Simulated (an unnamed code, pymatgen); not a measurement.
# Powder pattern of BaSc₃

Space group Pm-3m (no. 221), a = 4.9498 Å.

```csv
site,atom,x,y,z
1a,Ba,0,0,0
3c,Sc,1/2,0,1/2
```

A made-up structure: cell and coordinates come from a PBE relaxation of a made-up starting structure.

Give the powder pattern for X-rays of λ = 1 Å, 2θ from 2° to 70° (the 25 strongest lines; isotropic B of 0.83 Å² (Ba) and 1.07 Å² (Sc)).

| 2θ (°) | d (Å) | I | hkl |
| --- | --- | --- | --- |
| 11.595 | 4.9498 | 29.5 | 100 |
| 16.426 | 3.5000 | 26.4 | 110 |
| 20.153 | 2.8577 | 100.0 | 111 |
| 23.311 | 2.4749 | 49.5 | 200 |
| 26.109 | 2.2136 | 15.8 | 210 |
| 28.652 | 2.0207 | 12.2 | 211 |
| 33.203 | 1.7500 | 32.4 | 220 |
| 35.281 | 1.6499 | 8.2 | 221, 300 |
| 37.258 | 1.5653 | 5.6 | 310 |
| 39.149 | 1.4924 | 36.6 | 311 |
| 40.966 | 1.4289 | 10.3 | 222 |
| 42.719 | 1.3728 | 3.6 | 320 |
| 44.415 | 1.3229 | 6.3 | 321 |
| 47.664 | 1.2374 | 4.3 | 400 |
| 49.227 | 1.2005 | 4.4 | 322, 410 |
| 50.754 | 1.1667 | 3.0 | 411, 330 |
| 52.248 | 1.1356 | 11.8 | 331 |
| 53.712 | 1.1068 | 10.5 | 420 |
| 55.150 | 1.0801 | 2.9 | 421 |
| 56.563 | 1.0553 | 1.3 | 332 |
| 59.322 | 1.0104 | 6.8 | 422 |
| 62.005 | 0.9707 | 2.7 | 431, 510 |
| 63.322 | 0.9526 | 6.8 | 511, 333 |
| 65.910 | 0.9191 | 2.1 | 432, 520 |
| 69.700 | 0.8750 | 1.7 | 440 |

The strongest lines are 111 at 20.15°, 200 at 23.31° and 311 at 39.15°. Calculated with pymatgen: kinematic powder X-ray diffraction, neutral independent atoms without anomalous dispersion, Lorentz-polarisation factor of an unpolarised beam without monochromator.

Intensity goes as |F|² × multiplicity × Lorentz-polarisation factor, with F = Σ f exp(−B s²) × Σ exp 2πi(hx + ky + lz) over the elements, s = sin θ/λ (f in electrons):

| hkl | s (Å⁻¹) | Ba: f·T × phase sum | Sc: f·T × phase sum | abs F | m | LP | I |
| --- | --- | --- | --- | --- | --- | --- | --- |
| 111 | 0.175 | 45.05 × (1.00) | 15.37 × (3.00) | 91.2 | 8 | 62.4 | 100.0 |
| 400 | 0.404 | 29.59 × (1.00) | 8.60 × (3.00) | 55.4 | 6 | 9.7 | 4.3 |
| 320 | 0.364 | 31.92 × (1.00) | 9.57 × (-1.00) | 22.4 | 24 | 12.5 | 3.6 |

For 111, |F| is 100 % of what all atoms in phase would give; for 320 it is 37 %.

What the underlying runs cost (BaSc3), all on 4 threads of Arm Neoverse V2, shared host:

| program | run | level | atoms | k-mesh | cutoff | wall time |
| --- | --- | --- | --- | --- | --- | --- |
| pymatgen | X-ray powder pattern | – | – | – | – | 1.2 s |
| unnamed code | cell relaxation | PBE | 4 | 6×6×6 | 420 eV | 3.5 s |

[Logs are printed without paths, hosts, clocks, repeated set-up lines and the standing remarks that a program may print on its own settings, such as how far it seeks lower states.]

[A formula made up here can match a known compound.]
